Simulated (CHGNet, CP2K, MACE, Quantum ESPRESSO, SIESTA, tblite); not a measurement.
# Counterpoise by hand: twisted 2H-MoTe2/1T-TiSe2 bilayer, 21.79° (42 atoms), CP2K double zeta, PBE+D3(BJ)

The cell holds 42 atoms (7 Mo, 14 Te, 7 Ti and 14 Se). Recipe: 2H-MoTe2 (a = 3.52 Å) under 1T-TiSe2 (a = 3.54 Å), bilayer, commensurate cell of 7 unit cells a layer, twist 21.79 deg, both strained to the mean lattice constant; facing planes 3.34 Å apart; 16 Å of vacuum; layers as built, displaced by a Gaussian of 0.01 Å.

Calculated with CP2K 2026.2: PBE+D3(BJ); DZVP-MOLOPT-SR, GTH-PBE potentials, 800 Ry; k-points Γ. All runs use one cell and frozen positions; the face is 75.54 Å².

```
                                              run  free energy (eV)
                                       whole cell        -30828.772
                                 lower part alone        -16119.947
                                 upper part alone        -14706.709
lower part, with the upper part's basis functions        -16120.017
upper part, with the lower part's basis functions        -14706.738
```

**Question.** Find the interaction energy per area with and without counterpoise, and the basis set superposition error of each part.

Worked:

Uncorrected: -30828.772 − (-16119.947) − (-14706.709) = -2.116 eV, or -28.0 meV/Å².

The added functions change the lower part by -16120.017 − (-16119.947) = -0.070 eV and the upper part by -14706.738 − (-14706.709) = -0.029 eV, both downwards, as a larger basis should.

Counterpoise: -30828.772 − (-16120.017) − (-14706.738) = -2.017 eV, or -26.7 meV/Å².

A plane-wave run of the same three cells (Quantum ESPRESSO, PBE+D3(BJ); plane waves, SSSP efficiency, 60/480 Ry; k-points Γ), whose basis doesn't follow the atoms, gives -2.079 eV, or -27.5 meV/Å². The uncorrected value lies 0.5 meV/Å² from it and the corrected one 0.8, on the other side.

Limits: the two programs also differ in potentials, and the geometry isn't a DFT minimum.

Wall times in the study that this comes from, which may hold more runs than are used here (PBE+D3(BJ), k-mesh 1×1×1), on shared hosts:

| program | run | formula | atoms | basis | hardware | runs | wall time |
| --- | --- | --- | --- | --- | --- | --- | --- |
| Quantum ESPRESSO's pw.x | SCF | TiTe2MoSe2 | 42 | – | 4 MPI ranks of Arm Neoverse V1 | 1 | 17 min |
| Quantum ESPRESSO's pw.x | SCF | Te2Mo | 21 | – | 4 MPI ranks of Arm Neoverse V1 | 1 | 3.1 min |
| Quantum ESPRESSO's pw.x | SCF | TiSe2 | 21 | – | 4 MPI ranks of Arm Neoverse V1 | 1 | 4.3 min |

[Logs are printed without paths, hosts, clocks, repeated set-up lines and the standing remarks that a program may print on its own settings, such as how far it seeks lower states.]

[Hosts, paths, dates, database ids (printed as entryN), source tags and the programs' standing remarks are cut or masked in the printed files.]

[This study's Quantum ESPRESSO runs used version 7.5.]
